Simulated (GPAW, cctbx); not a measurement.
## How far are the atoms of NaMnBr3 from free atoms?

Question: by how much does bonding change the X-ray structure factors of NaMnBr3, how firmly does DFT give the change, and what does a routine refinement make of it?

The start was made by putting kin elements into a known structure type; the compound need not exist, or be stable, in this form. All numbers below are calculated.

## 1. Find the equilibrium geometry

The density hangs on the geometry, so cell and atoms are relaxed first, with the symmetry held. The cutoff is set higher than for the density because stress converges slowly with plane waves.

Settings: GPAW 26.7.0, PBE, 570 eV, 3×3×3 k-points, Fermi–Dirac width 0.05 eV, spin-polarised, BFGS to 0.03 eV/Å.

```text
cell
1.0
     5.042000000    0.000000000    0.000000000
     0.000000000    5.042000000    0.000000000
     0.000000000    0.000000000    5.042000000
Br Mn Na
3 1 1
Direct
0.000000000 0.500000000 0.500000000
0.500000000 0.500000000 0.000000000
0.500000000 0.000000000 0.500000000
0.500000000 0.500000000 0.500000000
0.000000000 0.000000000 0.000000000
```

```console
$ OMP_NUM_THREADS=1 mpirun -n 4 gpaw python run.py > gpaw.log
```

```text
BFGS:    0      -20.122584        1.098637
BFGS:    1      -20.172642        1.023286
BFGS:    2      -20.485574        0.384325
BFGS:    3      -20.545976        0.063876
BFGS:    4      -20.548040        0.005026
cell  5.3259 5.3259 5.3259  90.00 90.00 90.00
volume 151.071 A^3, largest force 0.000 eV/A, largest stress 0.03 GPa
```

The cell moved far, while the k-mesh and basis were chosen for the start, so the final shape may be somewhat biased.

After 4 steps the volume has changed by +17.9 % and the energy by -0.425 eV; the largest stress left is 0.03 GPa. It took 72 s on 4 cores of Arm Neoverse N1 (shared host), peak memory 1.1 GiB.

Relaxed structure: Pm-3m (no. 221), a = 5.3259 Å, b = 5.3259 Å, c = 5.3259 Å, α = 90.00°, β = 90.00°, γ = 90.00°.

| atom | mult. | x | y | z |
| --- | --- | --- | --- | --- |
| Br1 | 3 | 0 | 1/2 | 1/2 |
| Mn1 | 1 | 1/2 | 1/2 | 1/2 |
| Na1 | 1 | 0 | 0 | 0 |

## 2. Density and charge transfer

X-rays see the whole electron density, so the PAW density is rebuilt with its core regions. Subtracting spherical free atoms from the same code cancels the cores and leaves the deformation density Δρ, the part due to bonding.

Settings: PBE, 450 eV, 4×4×4 k-points, Fermi–Dirac width 0.05 eV, spin-polarised; primitive cell of 5 atoms.

```console
$ OMP_NUM_THREADS=1 mpirun -n 4 gpaw python run.py > gpaw.log
```

```text
|iter:   1|       0s |  -20.652765 | -0.24 |       |  +4.0058|
|iter:   2|       2s |  -20.612775 | -2.25 | -1.15 |  +4.0547|
|iter:   3|       4s |  -20.560679 | -2.19 | -1.18 |  +4.7878|
...
|iter:   7|      12s |  -20.545319c| -5.42 | -3.15 |  +5.0017|
|iter:   8|      14s |  -20.545331c| -5.92 | -3.52 |  +5.0001|
|iter:   9|      17s |  -20.545331c| -7.46c| -4.41c|  +5.0000|
```

```text
grid (54, 54, 54)  electrons 141.000  moved by bonding 0.865 e
deformation density beyond 0.5 A of the nuclei: max 0.180, min -0.057 e/A^3
atom        x       y       z   Voronoi charge  moment
Br1    0.0000  0.5000  0.5000     -0.205       0.06
Br2    0.5000  0.5000  0.0000     -0.205       0.06
Br3    0.5000  0.0000  0.5000     -0.205       0.06
Mn4    0.5000  0.5000  0.5000      0.222       4.34
Na5    0.0000  0.0000  0.0000      0.393       0.00
mean inner potential of superposed free atoms 10.498 V
total magnetic moment 5.000 muB
```

Deformation density in a plane through the shortest contact of the Br atom at the origin, in 0.01 e/Å³ (clipped at ±99); x from -1.6 to 4.3 Å, y from 2.4 down to -2.4 Å:

```text
  2   1   0   0   0   0   0   1   2   2   .   .  -1   3   2   0
  1   0   0   0   0   0   0   0   1   2   0  -2   0   2   1   0
  0   0   0   0   1   0   0   0   0   1   3   4   3   1   0   0
 -1   0   1   1   2   2   1   0  -1  -1   0   1   0  -1  -1   0
 -2   0   2   2   3   2   2   1  -2  -4  -3   0  -4  -4  -1   1
 -1   2   2  -1   .  -1   1   3  -1  -3   7   .   6  -3   0   3
  0   4   1   .   .   .   0   4   1   3   .   .   .   0   2   4
 -1   2   2  -1   .  -1   1   3  -1  -3   7   .   6  -3   0   3
 -2   0   2   2   3   2   2   1  -2  -4  -3   0  -4  -4  -1   1
 -1   0   1   1   2   2   1   0  -1  -1   0   1   0  -1  -1   0
  0   0   0   0   1   0   0   0   0   1   3   4   3   1   0   0
  1   0   0   0   0   0   0   0   1   2   0  -2   0   2   1   0
  2   1   0   0   0   0   0   1   2   2   .   .  -1   3   2   0
```

Atoms in or within 0.15 Å of the plane: Br (0.0, 0.0), Mn (2.7, 0.0) Å. Dots mark points within about 0.45 Å of a nucleus; large values next to them are atomic features.

Br gains most (-0.20 e) and Na loses most (+0.39 e), as electronegativity suggests. Such charges fall far short of formal ones, since overlapping free atoms already put density on their neighbours. Along the shortest contact from the Br atom at the map's origin, Br–Mn at 2.66 Å, Δρ is +0.03 e/Å³ at the midpoint; the highest value on the line, +0.20, lies at the edge of the range, 0.5 Å from Mn, and is an atomic rather than a bond feature: little piles up between the atoms. Point values carry grid noise of about 0.01 e/Å³. The cell's moment is 5.00 μB; the largest inside an atomic sphere is 4.34 μB. The run needed 9 iterations, 28 s.

## 3. From the density to structure factors

The Fourier components of Δρ, added to those of the free atoms, give the static X-ray structure factors; the Mott–Bethe relation turns them into the Fourier components V of the potential that fast electrons feel.

```text
static structure factors of the conventional cell: F in electrons, V (Mott-Bethe) in volts
   h  k  l      d  |F| table  |F| free   |F| DFT   change   |V| free  |V| DFT  change %
   0  1  0  5.3259    45.702    45.722    45.968    0.246     2.821    2.610     -7.5
   0  1  1  3.7660     0.277     0.273     0.543    0.270     0.548    0.664     21.2
   1  1  1  3.0749    76.994    77.063    77.260    0.197     3.998    3.942     -1.4
   0  2  0  2.6630   112.836   112.798   113.013    0.214     6.068    6.021     -0.8
   0  2  1  2.3818    37.786    37.751    37.852    0.100     1.936    1.919     -0.9
   1  2  1  2.1743     0.522     0.672     0.514   -0.158     0.240    0.217     -9.5
   0  2  2  1.8830    99.484    99.354    99.350   -0.004     4.480    4.481      0.0
   0  3  0  1.7753    33.704    33.656    33.733    0.078     1.467    1.460     -0.5
   1  2  2  1.7753    33.704    33.656    33.656    0.000     1.467    1.467     -0.0
   0  3  1  1.6842     1.145     1.238     1.056   -0.182     0.193    0.177     -8.1
   1  3  1  1.6058    61.724    61.694    61.498   -0.196     2.293    2.308      0.7
   2  2  2  1.5375    90.710    90.559    90.521   -0.038     3.617    3.620      0.1
   0  3  2  1.4771    30.992    30.955    30.991    0.035     1.195    1.192     -0.2
   1  3  2  1.4234     1.805     1.841     1.759   -0.082     0.175    0.170     -2.9
```

The largest X-ray change is +0.27 e on 011, 98.9 % of |F|. For electrons V goes as (Z − F)/g², and among components above 0.1 V the largest relative change is this: |V| of 011 moves by +21.2 % (0.55 to 0.66 V) against +98.9 % in |F|. The last three rows still change by up to 0.08 e; the table stops while the angles are still low. The tabulated Hartree–Fock atoms differ from the free DFT atoms by up to 0.15 e, so the choice of reference atom matters too.

## 4. Which functional?

The same geometry is run with other functionals, to see whether the bonding signal is larger than the spread between approximations. Free atoms are LDA for LDA and PBE otherwise; meta-GGAs and hybrids keep PBE cores. Any other changed setting is in the row's label.

| run | ΔF 011 (e) | ΔF 010 (e) | ΔF 020 (e) | q(Br) (e) | moved (e) | time |
| --- | --- | --- | --- | --- | --- | --- |
| PBE | +0.270 | +0.246 | +0.214 | -0.205 | 0.865 | 28 s |
| LDA | +0.248 | +0.236 | +0.176 | -0.189 | 0.789 | 28 s |
| r2SCAN | +0.316 | +0.229 | +0.270 | -0.238 | 1.011 | 2.3 min |

At the base's settings ΔF(011) spans +0.248 to +0.316 e, a spread of 25 % of the PBE value; over the three listed reflections the spread is at most 44 %, so the sign holds and the size hangs on the functional. Times are from shared hosts.

## 5. What a spherical-atom refinement makes of it

Routine crystallography fits spherical atoms. To see the bias, intensities are simulated from tabulated atoms plus the DFT change ΔF, so that bonding alone can misfit (6978 reflections of the full sphere, merged to the counts below, to 0.45 Å, 1 % proportional noise plus counting noise, assumed isotropic U as listed, Δρ smeared by the mean U) and refined with cctbx over different ranges.

```
                    range  data      R1  GooF  U Br1 (true 0.0061)  U Mn1 (true 0.0069)  U Na1 (true 0.0088)  largest shift (Å)  Δρ max, min (e/Å³)
                 all data   220  0.0026  1.02               0.0061               0.0069               0.0088             0.0000         0.23, -0.09
 low resolution, d > 0.84    45  0.0023  1.46               0.0062               0.0069               0.0088             0.0000         0.05, -0.06
     high order, d < 0.75   160  0.0028  0.85               0.0061               0.0069               0.0088             0.0000         0.14, -0.11
occupancies free, d > 0.7    71  0.0022  1.16               0.0061               0.0071               0.0089             0.0000         0.06, -0.09
```

With all data GooF is 1.02, diluted by the many high-angle data; the misfit shows at low resolution; the top residual peak lies 0.46 Å from Mn and 2.20 Å from Br. No U is off by more than 3 s.u. at low resolution. Symmetry fixes every coordinate, so the shifts are zero by construction. With Br1 held at 1 and the scale free, the other occupancies refine to Mn1 1.007(0.002) and Na1 1.004(0.004), on sites that are all full: they absorb part of the misfit, and only ratios to the fixed site mean anything.

## 6. Answer

Bonding moves 0.86 e in the primitive cell of NaMnBr3 and changes the structure factors of the conventional cell in the table above by at most 0.27 e (011, 98.9 %), and among reflections above 2 % of the strongest by up to 0.5 % (010). The shortest bond, Br–Mn, has Δρ = +0.03 e/Å³ at its midpoint. At the base's settings ΔF(011) spans +0.248 to +0.316 e, a spread of 25 % of the PBE value; over the three listed reflections the spread is at most 44 %, so the sign holds and the size hangs on the functional. With all data GooF is 1.02, diluted by the many high-angle data. Limits: static density, frozen cores, no spin–orbit coupling; a ferromagnetic start is the only order tried, and the real ground state may be antiferromagnetic or insulating; no Hubbard U on Mn.

[Outputs are excerpts: Python notices, other lines and further rows are left out; steps that failed or that the build refused (PBEsol, TPSS) are not shown.]

[Logs are printed without paths, hosts, clocks, repeated set-up lines and the standing remarks that a program may print on its own settings, such as how far it seeks lower states.]
